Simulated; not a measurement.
# Interface layers in NbN/MoS2/NbN, part 5 of 7

The clean NbN/MoS2/NbN junction against two with a changed interface. Both electrodes are NbN rock salt(111); the barrier is MoS2 2H layers (two layers in the relaxed core). In the first transport cell, after relaxation, the nearest pair of electrode and barrier is N–S at 3.30 Å, at a slant, too long for a bond, at the lower face and N–S at 3.30 Å, at a slant, too long for a bond, at the upper one. A gap without bonds adds to the barrier. Added layers are forced onto the same net, whatever their own spacing. All share a net of side 3.125 Å, which strains the lower electrode by +0.0 % and the barrier by -1.4 %, against typed lattice constants near PBE's. The first steps treat the bulk electrodes alone.

PBE+D3(BJ) DFT, plane waves, PAW files (the session's first sound run).

So far, transmission at the Fermi level (a spin, zone mean): step 4 (T(E) of the junction, inserted clean, atomic planes in the barrier 6) 4.8e-4; step 5 (conductance, inserted clean, atomic planes in the barrier 6) 0.00599.

### Step 7. The open system: T(E), inserted 1 monolayer of Mn at the left face, gap between the electrodes 14.72 Å

This step: PBE DFT, plane waves, PAW files; ballistic transmission by layer matching between semi-infinite leads.

System of this step: NbN/1 monolayer of Mn/MoS2/NbN. The cell holds 37 atoms: 16 N, 14 Nb, 1 Mn, 4 S and 2 Mo. Cell: a = 3.125 Å, b = 3.125 Å, c = 63.438 Å, α = 90.0°, β = 90.0°, γ = 120.0°. Regions: left electrode, 15 atoms (8 N and 7 Nb); barrier, 7 atoms (1 Mn, 4 S and 2 Mo); right electrode, 15 atoms (8 N and 7 Nb). Vacuum lies along c.

A wide window again for the changed junction, to set beside the clean one.

The input, input.yaml:

```yaml
crystal:
  lattice:
    - [3.125, 0.0, 0.0]
    - [-1.5625, 2.7063293868, 0.0]
    - [0.0, 0.0, 63.4378132463]
  atoms:
    - { symbol: "N", position: [0.66666667, 0.33333333, 0.1103442827] }
    - { symbol: Nb, position: [0.0, 0.0, 0.1301060148] }
    - { symbol: "N", position: [0.33333333, 0.66666667, 0.1498677468] }
    - { symbol: Nb, position: [0.66666667, 0.33333333, 0.1696294789] }
    - { symbol: "N", position: [0.0, 0.0, 0.189391211] }
    - { symbol: Nb, position: [0.33333333, 0.66666667, 0.209152943] }
    - { symbol: "N", position: [0.66666667, 0.33333333, 0.2289146751] }
    - { symbol: Nb, position: [0.0, 0.0, 0.2486764072] }
    - { symbol: "N", position: [0.33333333, 0.66666667, 0.2684381392] }
    - { symbol: Nb, position: [0.66666667, 0.33333333, 0.2881998713] }
    - { symbol: "N", position: [0.0, 0.0, 0.3079616034] }
    - { symbol: Nb, position: [0.33333333, 0.66666667, 0.3277233354] }
    - { symbol: "N", position: [0.66666667, 0.33333333, 0.3474850675] }
    - { symbol: Nb, position: [0.0, 0.0, 0.3672467996] }
    - { symbol: "N", position: [0.33333333, 0.66666667, 0.3861177113] }
    - { symbol: Mn, position: [0.66666667, 0.33333333, 0.4049907688], spin: 3.5 }
    - { symbol: S, position: [0.0, 0.0, 0.4294179597] }
    - { symbol: Mo, position: [0.66666667, 0.33333333, 0.4553637473] }
    - { symbol: S, position: [0.0, 0.0, 0.480146821] }
    - { symbol: S, position: [0.66666667, 0.33333333, 0.5254457195] }
    - { symbol: Mo, position: [0.0, 0.0, 0.5502261952] }
    - { symbol: S, position: [0.66666667, 0.33333333, 0.5750492879] }
    - { symbol: "N", position: [0.0, 0.0, 0.6181878142] }
    - { symbol: Nb, position: [0.33333333, 0.66666667, 0.6327532004] }
    - { symbol: "N", position: [0.66666667, 0.33333333, 0.6525149325] }
    - { symbol: Nb, position: [0.0, 0.0, 0.6722766646] }
    - { symbol: "N", position: [0.33333333, 0.66666667, 0.6920383966] }
    - { symbol: Nb, position: [0.66666667, 0.33333333, 0.7118001287] }
    - { symbol: "N", position: [0.0, 0.0, 0.7315618608] }
    - { symbol: Nb, position: [0.33333333, 0.66666667, 0.7513235928] }
    - { symbol: "N", position: [0.66666667, 0.33333333, 0.7710853249] }
    - { symbol: Nb, position: [0.0, 0.0, 0.790847057] }
    - { symbol: "N", position: [0.33333333, 0.66666667, 0.810608789] }
    - { symbol: Nb, position: [0.66666667, 0.33333333, 0.8303705211] }
    - { symbol: "N", position: [0.0, 0.0, 0.8501322532] }
    - { symbol: Nb, position: [0.33333333, 0.66666667, 0.8698939852] }
    - { symbol: "N", position: [0.66666667, 0.33333333, 0.8896557173] }
magnetization:
  spin_polarized: true
kpoints:
  mp_grid: { grid: [12, 12, 1] }
scf:
  occupations: { method: fermi_dirac, width: 0.1 }
  max_iter: 150
hamiltonian:
  xc: pbe
output:
  transmission:
    kmesh: [12, 12]
    e_range: [-2, 3]
    de: 0.1
    leads: [[6, 8], [29, 31]]
  dos: { projected: true, e_range: [-6, 5], de: 0.05 }
  write_potential: true
  write_density: true
  volumetric_format: npy
  elf: true
```

On the command line:

```console
$ dft run input.yaml --threads 8 --pin off --max-ram 24576MiB --backend cpu --events-out ev --progress --plain --runs-dir out
```

Numbers of over 12 decimals in the logs are rounded to 6 here.

The program printed:

```text
[...]
Crystal: 37 atoms, lattice volume = 536.511 Å³
Basis set: ecut = 420 eV, 10401 PW (Γ)
Bands: 204, of which v1, the nominal top of the filled ones, is band 165 counted from 1 (164 counted from 0)
Symmetry: 6 space group operations
[...]
k-points: 19 of 144 (time reversal used)
[...]
Starting moments: Σ|m| = 3.5 μB on 1 of 37 sites
[...]
SCF iter   1: F=—  HF=-87381.875321 eV  |F-HF|=—  |Δ(HF+E_count)|=         —  Δρ=8.89e-2 (↑8.89e-2 ↓8.89e-2)  dr2=3.33e2  dr2_m=1.72e-1  M=3.793 μB ∫|m|=3.966 μB  β_m=0.30  ethr=3.10e-3  ⟨swp⟩=8.6  Hψ=38316  notcnv=0  defer=2
[...]
SCF iter  16: F=-87324.398730 eV  HF=-87324.398730 eV  |F-HF|=3.01e-8  |Δ(HF+E_count)|=  4.51e-10  Δρ=9.28e-7 (↑7.32e-7 ↓9.28e-7)  dr2=3.38e-8  dr2_m=2.79e-9  M=3.243 μB ∫|m|=3.598 μB  ethr=3.04e-11  ⟨swp⟩=9.2  Hψ=29835  notcnv=0
SCF 1 converged in 16 iterations: F = -87324.398730 eV  dr2 = 3.38e-8
[...]
transmission: 255 of 2470 steps passed
transmission: 502 of 2470 steps passed
[...]
transmission: 2470 of 2470 steps passed
[...]
SCF converged after 16 iterations
Magnetization: 3.2431 μB (166.1216 up, 162.8784 down)
Absolute magnetization: 3.6060 μB (∫|ρ↑−ρ↓|, with the PAW one-centre terms)
[...]
Per-site moments (μB) at R_I (Å): [(-0.00165433, 0.906264), (0.00169426, 0.906264), (0.00112946, 0.906264), (0.00380752, 0.906264), (0.000958685, 0.906264), (0.000343119, 0.906264), (-1.9831273542865724e-5, 0.906264), (-0.00066788, 0.906264), (0.00214674, 0.906264), (0.013521, 0.906264), (0.00353764, 0.906264), (-0.00530776, 0.906264), (-0.00671074, 0.906264), (-0.012256, 0.893167), (0.070259, 0.893167), (2.906535, 0 [...]
Free energy (F): -87324.398730 eV
[...]
Internal energy: -87323.892439 eV  (E = F + TS)
E sigma→0 (E₀):  -87324.145585 eV
Entropy (-TS):   -0.506291 eV (-13.684 meV/atom)
Fermi energy:    12.702763 eV
[...]
--- Band table (eV; the first three rows and the last of 38) ---
  k-point 0 ↑: bands = [... 161 lower, 11.4065, 11.4065, 11.4752, 11.6630, 11.7677, 11.8478, 11.8478, 11.9155, ... 35 higher]
  k-point 1 ↑: bands = [... 161 lower, 11.6330, 11.6624, 11.7088, 11.8090, 11.9008, 11.9609, 12.0239, 12.0664, ... 35 higher]
  k-point 2 ↑: bands = [... 161 lower, 11.8177, 11.8456, 11.9912, 12.0104, 12.0487, 12.0646, 12.4290, 12.4990, ... 35 higher]
  k-point 18 ↓: bands = [... 161 lower, 12.6850, 12.7166, 12.8315, 13.0875, 13.1214, 13.1344, 13.2721, 13.2827, ... 35 higher]
--- Transmission ---
  basis      : 73 plane waves across, 65 finite elements along
  points     : 19, standing for a mesh of 12 x 12
[...]
channels       : 1.763889e0 up, 1.763889e0 down
[...]
slowest decay  : 0.0260 /Å at (0.3333, 0.3333)
[...]
channels       : 1.763889e0 up, 1.763889e0 down
[...]
slowest decay  : 0.0261 /Å at (0.3333, 0.3333)
  junction   : crystal 0 to crystal 1, 15.66 to 47.55 Å
    transmission   : 2.863483e-4 up, 1.031918e-3 down
[...]
```

Run time: 4.5 min. Hardware: 8 threads of Arm Neoverse V2, shared host; peak memory 7 GiB; 34 min of CPU time.

This step gave:

| Item | Value |
| --- | --- |
| free energy | -87324.3987 eV |
| Fermi energy | 12.70 eV |
| magnetization | 3.243 μB |
| absolute magnetization | 3.606 μB |
| transmission at the Fermi level, spin up | 2.86e-4 |
| transmission at the Fermi level, spin down | 0.001032 |
| potential step in the lower lead | 67.6 meV |
| potential step in the upper lead | 26 meV |

Each spin. Transmission, zone mean against energy, zero at the Fermi level:

| energy (eV) | transmission, up | transmission, down |
| --- | --- | --- |
| -2.00 | 0.0158 | 0.0144 |
| -1.90 | 0.00576 | 0.0106 |
| -1.70 | 0.0339 | 0.00676 |
| -1.60 | 0.0809 | 0.0275 |
| -1.50 | 0.0154 | 0.0126 |
| -1.30 | 0.0535 | 0.0572 |
| -1.20 | 0.0626 | 0.0111 |
| -1.10 | 0.0174 | 0.00472 |
| -0.90 | 0.0166 | 0.00609 |
| -0.80 | 0.0406 | 0.0193 |
| -0.60 | 0.00471 | 0.00494 |
| -0.50 | 0.00712 | 0.00644 |
| -0.40 | 6.0e-4 | 0.00737 |
| -0.20 | 0.00111 | 0.00217 |
| -0.10 | 4.5e-4 | 0.00133 |
| 0.00 | 2.9e-4 | 0.00103 |
| 0.20 | 0.00173 | 0.00152 |
| 0.30 | 0.00672 | 0.00159 |
| 0.40 | 0.0100 | 0.00405 |
| 0.60 | 0.00427 | 0.00469 |
| 0.70 | 0.00406 | 0.00682 |
| 0.80 | 0.00273 | 0.00803 |
| 1.00 | 0.00229 | 0.0167 |
| 1.10 | 0.0119 | 0.0374 |
| 1.20 | 0.0124 | 0.0453 |
| 1.30 | 0.111 | 0.0900 |
| 1.40 | 0.0333 | 0.0726 |
| 1.50 | 0.0858 | 0.0919 |
| 1.60 | 0.0622 | 0.171 |
| 1.70 | 0.0777 | 0.226 |
| 1.80 | 0.0517 | 0.152 |
| 1.90 | 0.0462 | 0.196 |
| 2.10 | 0.0390 | 0.124 |
| 2.20 | 0.0490 | 0.181 |
| 2.30 | 0.0106 | 0.0805 |
| 2.50 | 0.00601 | 0.0221 |
| 2.60 | 0.0117 | 0.0941 |
| 2.70 | 0.0547 | 0.0270 |
| 2.90 | 0.00221 | 0.00507 |
| 3.00 | 0.00156 | 0.0153 |

Each spin. Table of open channels, zone mean by energy, zero at the Fermi level:

| energy (eV) | lower lead, up | upper lead, up | lower lead, down | upper lead, down |
| --- | --- | --- | --- | --- |
| -2.00 | 0.951 | 0.951 | 0.951 | 0.951 |
| -1.80 | 1.25 | 1.25 | 1.25 | 1.25 |
| -1.50 | 1.33 | 1.33 | 1.33 | 1.33 |
| -1.20 | 1.42 | 1.42 | 1.42 | 1.42 |
| -1.00 | 1.46 | 1.46 | 1.46 | 1.46 |
| -0.80 | 1.54 | 1.54 | 1.54 | 1.54 |
| -0.50 | 1.83 | 1.83 | 1.83 | 1.83 |
| -0.20 | 1.88 | 1.88 | 1.88 | 1.88 |
| 0.00 | 1.76 | 1.76 | 1.76 | 1.76 |
| 0.20 | 1.97 | 1.97 | 1.97 | 1.97 |
| 0.50 | 1.93 | 1.93 | 1.93 | 1.93 |
| 0.80 | 2.47 | 2.47 | 2.47 | 2.47 |
| 1.00 | 2.31 | 2.31 | 2.31 | 2.31 |
| 1.20 | 2.60 | 2.60 | 2.60 | 2.60 |
| 1.50 | 2.66 | 2.66 | 2.66 | 2.66 |
| 1.80 | 2.98 | 2.98 | 2.98 | 2.98 |
| 2.00 | 2.65 | 2.65 | 2.65 | 2.65 |
| 2.20 | 2.03 | 2.03 | 2.03 | 2.03 |
| 2.50 | 1.70 | 1.70 | 1.70 | 1.70 |
| 2.80 | 1.08 | 1.08 | 1.08 | 1.08 |
| 3.00 | 1.16 | 1.16 | 1.16 | 1.16 |

Transmission over k1 and k2. At 0.0000 eV from the Fermi level, spin up.

Values in units of 1e-3, 12 rows by 12 columns:
```
0.0 0.0 0.5 0.0 0.0 0.5 0.0 0.0 0.0 0.0 0.0 0.0
0.3 0.5 0.5 1.4 0.2 1.4 0.5 0.5 0.3 0.0 0.0 0.0
0.1 0.0 1.4 0.4 0.5 0.5 0.4 1.4 0.0 0.1 0.0 0.0
0.3 0.0 0.2 0.5 0.1 0.0 0.1 0.5 0.2 0.0 0.3 0.0
0.0 0.5 1.4 0.5 0.0 0.0 0.0 0.0 0.5 1.4 0.5 0.0
0.0 0.0 0.5 0.4 0.1 0.0 0.2 0.0 0.1 0.4 0.5 0.0
0.0 0.0 0.5 1.4 0.5 0.0 0.0 0.0 0.0 0.5 1.4 0.5
0.3 0.0 0.3 0.0 0.2 0.5 0.1 0.0 0.1 0.5 0.2 0.0
0.1 0.0 0.0 0.1 0.0 1.4 0.4 0.5 0.5 0.4 1.4 0.0
0.3 0.0 0.0 0.0 0.3 0.5 0.5 1.4 0.2 1.4 0.5 0.5
0.0 0.0 0.0 0.0 0.0 0.0 0.0 0.5 0.0 0.0 0.5 0.0
0.0 0.0 0.3 0.1 0.3 0.0 0.0 0.0 0.3 0.1 0.3 0.0
```
Columns: k1 (b1) from -0.5 to 0.417; rows upwards: k2 (b2) from -0.5 to 0.417.

Open channels of the lower lead, spin up over k1 and k2. At 0.0000 eV from the Fermi level, spin up.

Ten even steps from '_' (0.00) to '@' (5.00):
```
::::==::::==::::::::::::
::==::==::==::==::::__::
==::==********==::==::::
::::::**********::::::::
::====****%%%%****====::
::::::****%%@@%%****::::
::::====****%%%%****====
::::::::::**********::::
==::::==::==********==::
::::__::::==::==::==::==
::::::::::::::==::::==::
::::::==::::::::::==::::
```
Columns: k1 (b1) from -0.5 to 0.417; rows upwards: k2 (b2) from -0.5 to 0.417.

Transmission over k1 and k2. At 0.0000 eV from the Fermi level, spin dn; zeros and values more than six decades under the largest are shown at that floor.

log10 of the mean of each cell; the least values stand at a floor. Values, 12 rows by 12 columns:
```
-5.9 -5.1 -3.5 -4.6 -4.6 -3.5 -5.1 -5.9 -3.8 -2.3 -2.3 -3.8
-3.2 -3.5 -3.7 -2.9 -6.0 -2.9 -3.7 -3.5 -3.2 -2.3 -8.2 -2.3
-3.1 -4.6 -2.9 -2.6 -2.8 -2.8 -2.6 -2.9 -4.6 -3.1 -2.3 -2.3
-3.2 -4.6 -6.0 -2.8 -3.2 -4.0 -3.2 -2.8 -6.0 -4.6 -3.2 -3.8
-5.9 -3.5 -2.9 -2.8 -4.0 -2.9 -2.9 -4.0 -2.8 -2.9 -3.5 -5.9
-7.0 -5.1 -3.7 -2.6 -3.2 -2.9 -2.2 -2.9 -3.2 -2.6 -3.7 -5.1
-5.9 -5.9 -3.5 -2.9 -2.8 -4.0 -2.9 -2.9 -4.0 -2.8 -2.9 -3.5
-3.2 -3.8 -3.2 -4.6 -6.0 -2.8 -3.2 -4.0 -3.2 -2.8 -6.0 -4.6
-3.1 -2.3 -2.3 -3.1 -4.6 -2.9 -2.6 -2.8 -2.8 -2.6 -2.9 -4.6
-3.2 -2.3 -8.2 -2.3 -3.2 -3.5 -3.7 -2.9 -6.0 -2.9 -3.7 -3.5
-5.9 -3.8 -2.3 -2.3 -3.8 -5.9 -5.1 -3.5 -4.6 -4.6 -3.5 -5.1
-7.0 -5.9 -3.2 -3.1 -3.2 -5.9 -7.0 -5.9 -3.2 -3.1 -3.2 -5.9
```
Columns: k1 (b1) from -0.5 to 0.417; rows upwards: k2 (b2) from -0.5 to 0.417.

Open channels of the lower lead, spin down over k1 and k2. At 0.0000 eV from the Fermi level, spin dn.

Ten even steps from '_' (0.00) to '@' (5.00):
```
::::==::::==::::::::::::
::==::==::==::==::::__::
==::==********==::==::::
::::::**********::::::::
::====****%%%%****====::
::::::****%%@@%%****::::
::::====****%%%%****====
::::::::::**********::::
==::::==::==********==::
::::__::::==::==::==::==
::::::::::::::==::::==::
::::::==::::::::::==::::
```
Columns: k1 (b1) from -0.5 to 0.417; rows upwards: k2 (b2) from -0.5 to 0.417.

Projected DOS an atom over height of the atomic layer and energy from the Fermi level. Layers: N Nb N Nb N Nb N Nb N Nb N Nb N Nb N Mn S Mo S S Mo S N Nb N Nb N Nb N Nb N Nb N Nb N Nb N; projections on atoms miss part of the total, and the computed bands can run out at the top of the range; a column is the mean of 3 neighbouring layers, the last of those left over.

Values in states/eV, 22 rows by 13 columns, each cell a mean:
```
0.65 1.20 0.76 1.16 0.86 0.85 1.13 0.80 0.69 1.26 0.78 1.08 0.27
0.66 1.40 0.85 1.33 0.85 1.28 1.28 0.81 0.77 1.32 0.84 1.23 0.30
0.55 1.02 0.66 1.17 0.69 1.50 0.56 0.60 0.64 1.06 0.61 0.89 0.25
0.41 0.77 0.52 0.83 0.55 1.28 0.19 0.41 0.48 0.88 0.54 0.66 0.26
0.36 0.65 0.49 0.65 0.49 0.86 0.10 0.38 0.39 0.80 0.45 0.54 0.32
0.31 0.57 0.36 0.54 0.43 0.73 0.06 0.21 0.33 0.53 0.35 0.40 0.26
0.28 0.58 0.33 0.54 0.40 0.71 0.06 0.21 0.37 0.50 0.38 0.41 0.39
0.27 0.51 0.34 0.51 0.31 0.56 0.12 0.17 0.37 0.54 0.35 0.37 0.51
0.28 0.42 0.28 0.40 0.30 0.49 0.47 0.19 0.29 0.32 0.22 0.28 0.56
0.56 0.35 0.26 0.38 0.25 0.42 0.81 0.34 0.27 0.39 0.26 0.31 1.14
1.07 0.31 0.24 0.36 0.25 1.16 0.44 0.27 0.19 0.33 0.23 0.47 2.16
0.80 0.29 0.20 0.28 0.16 0.97 0.80 0.51 0.17 0.34 0.25 0.51 1.45
0.74 0.22 0.16 0.20 0.13 0.71 0.87 0.60 0.12 0.20 0.17 0.44 1.31
0.39 0.17 0.15 0.17 0.14 0.56 0.63 1.23 0.33 0.17 0.12 0.18 0.56
0.24 0.08 0.09 0.12 0.11 0.55 0.89 1.32 0.33 0.15 0.09 0.16 0.34
0.78 0.14 0.09 0.08 0.10 0.44 0.86 0.52 0.16 0.08 0.12 0.60 1.24
0.26 0.12 0.13 0.11 0.20 0.52 1.02 0.45 0.07 0.05 0.06 0.07 0.09
0.04 0.09 0.19 0.17 0.40 0.62 0.96 0.61 0.18 0.18 0.23 0.09 0.04
0.15 0.27 0.37 0.26 0.60 0.67 0.75 0.50 0.20 0.24 0.31 0.16 0.04
0.33 0.51 0.51 0.40 0.69 0.75 0.55 0.74 0.44 0.46 0.64 0.46 0.08
0.51 0.60 0.59 0.57 0.94 0.70 0.53 0.47 0.59 0.58 0.68 0.64 0.06
0.99 1.17 1.46 1.24 1.20 0.56 0.82 0.78 1.47 1.29 1.48 1.29 0.07
```
Columns: height of the atomic layer (Å) from 8.25 to 56.4 (not evenly spaced); rows upwards: energy from the Fermi level (eV) from -6 to 2.25.

Spin density in the ca plane at fractional y = 0.333, with atoms of N and Nb and Mn and Mo and S within 0.2 Å of it.

Values in e/Å³, 5 rows by 16 columns, each cell a mean:
```
0.0 0.0 0.0 0.0 0.0 0.6 0.3 0.0 0.0 0.0 0.0 0.0 0.0 0.0 0.0 0.0
0.0 0.0 0.0 0.0 0.0 2.7 1.3 0.0 0.0 0.0 0.0 0.0 0.0 0.0 0.0 0.0
0.0 0.0 0.0 0.0 0.0 0.7 0.3 0.0 0.0 0.0 0.0 0.0 0.0 0.0 0.0 0.0
0.0 0.0 0.0 0.0 0.0 0.0 0.0 0.0 0.0 0.0 0.0 0.0 0.0 0.0 0.0 0.0
0.0 0.0 0.0 0.0 0.0 0.0 0.0 0.0 0.0 0.0 0.0 0.0 0.0 0.0 0.0 0.0
```
Columns run along c (16.0 Å, from fractional 0.32 to 0.57 of the cell), rows up along a (3.1 Å). Atoms in or near the plane, at fractional coordinates: N at (0.35, 0.67), Mn at (0.40, 0.67), Mo at (0.46, 0.67), S at (0.53, 0.67).

Valence density in the ca plane at fractional y = 0.333, with atoms of N and Nb and Mn and Mo and S within 0.2 Å of it. It is the smooth field of the valence electrons, not physical close to the nuclei.

Ten steps, logarithmic in the rise over the least value, from '0' (0.0 e/Å³) to '9' (4.9 e/Å³), each cell a mean:
```
01356665444566653101233345665443334578754333
02466665434566664200112346887532234799974323
02565366434663565200012347998532235899974222
02466665434566664200122346887533234799964323
01345655444556542101334445565443344567644334
10123444555444321013455654444555454444444445
10012334565433210013556664334565555433345556
10123444555444321012455554444555444444444445
```
Columns run along c (16.0 Å, from fractional 0.50 to 0.75 of the cell), rows up along a (3.1 Å). Atoms in or near the plane, at fractional coordinates: S at (0.53, 0.67), S at (0.58, 0.67), N at (0.65, 0.67), Nb at (0.71, 0.67).

Electrostatic potential energy in the ca plane at fractional y = 0.333, with atoms of N and Nb and Mn and Mo and S within 0.2 Å of it. With pseudopotentials it is smooth inside the atoms' cores, unlike the true potential.

Ten even steps from '0' (-46 eV) to '9' (17 eV), each cell a mean:
```
99986578888875689999998888778888888642478888
99853337898733358999999987215889987300048999
99844436898634448999999995003899987200037899
99853347898743358999999887326888987400058998
99987678888876789999998888888888888754578888
99999998767899999999987667888767888888888876
99999998656899999999986567888656788988898876
99999988767889999999987678888767888887888887
```
Columns run along c (16.0 Å, from fractional 0.50 to 0.75 of the cell; values clipped at the 3rd and 97th percentile), rows up along a (3.1 Å). Atoms in or near the plane, at fractional coordinates: S at (0.53, 0.67), S at (0.58, 0.67), N at (0.65, 0.67), Nb at (0.71, 0.67).

At the Fermi level the transmission is 2.9e-4 (up) and 0.0010 (down), as a zone mean for one spin on this coarse mesh. In the worse lead the potential repeats within 68 meV, which the program flags as too much for a lead, so G carries that doubt.

[end of part 5 of 7]

[Logs are printed without paths, hosts, clocks, repeated set-up lines and the standing remarks that a program may print on its own settings, such as how far it seeks lower states.]

[Hosts, paths, dates, database ids (printed as entryN), source tags and the programs' standing remarks are cut or masked in the printed files.]
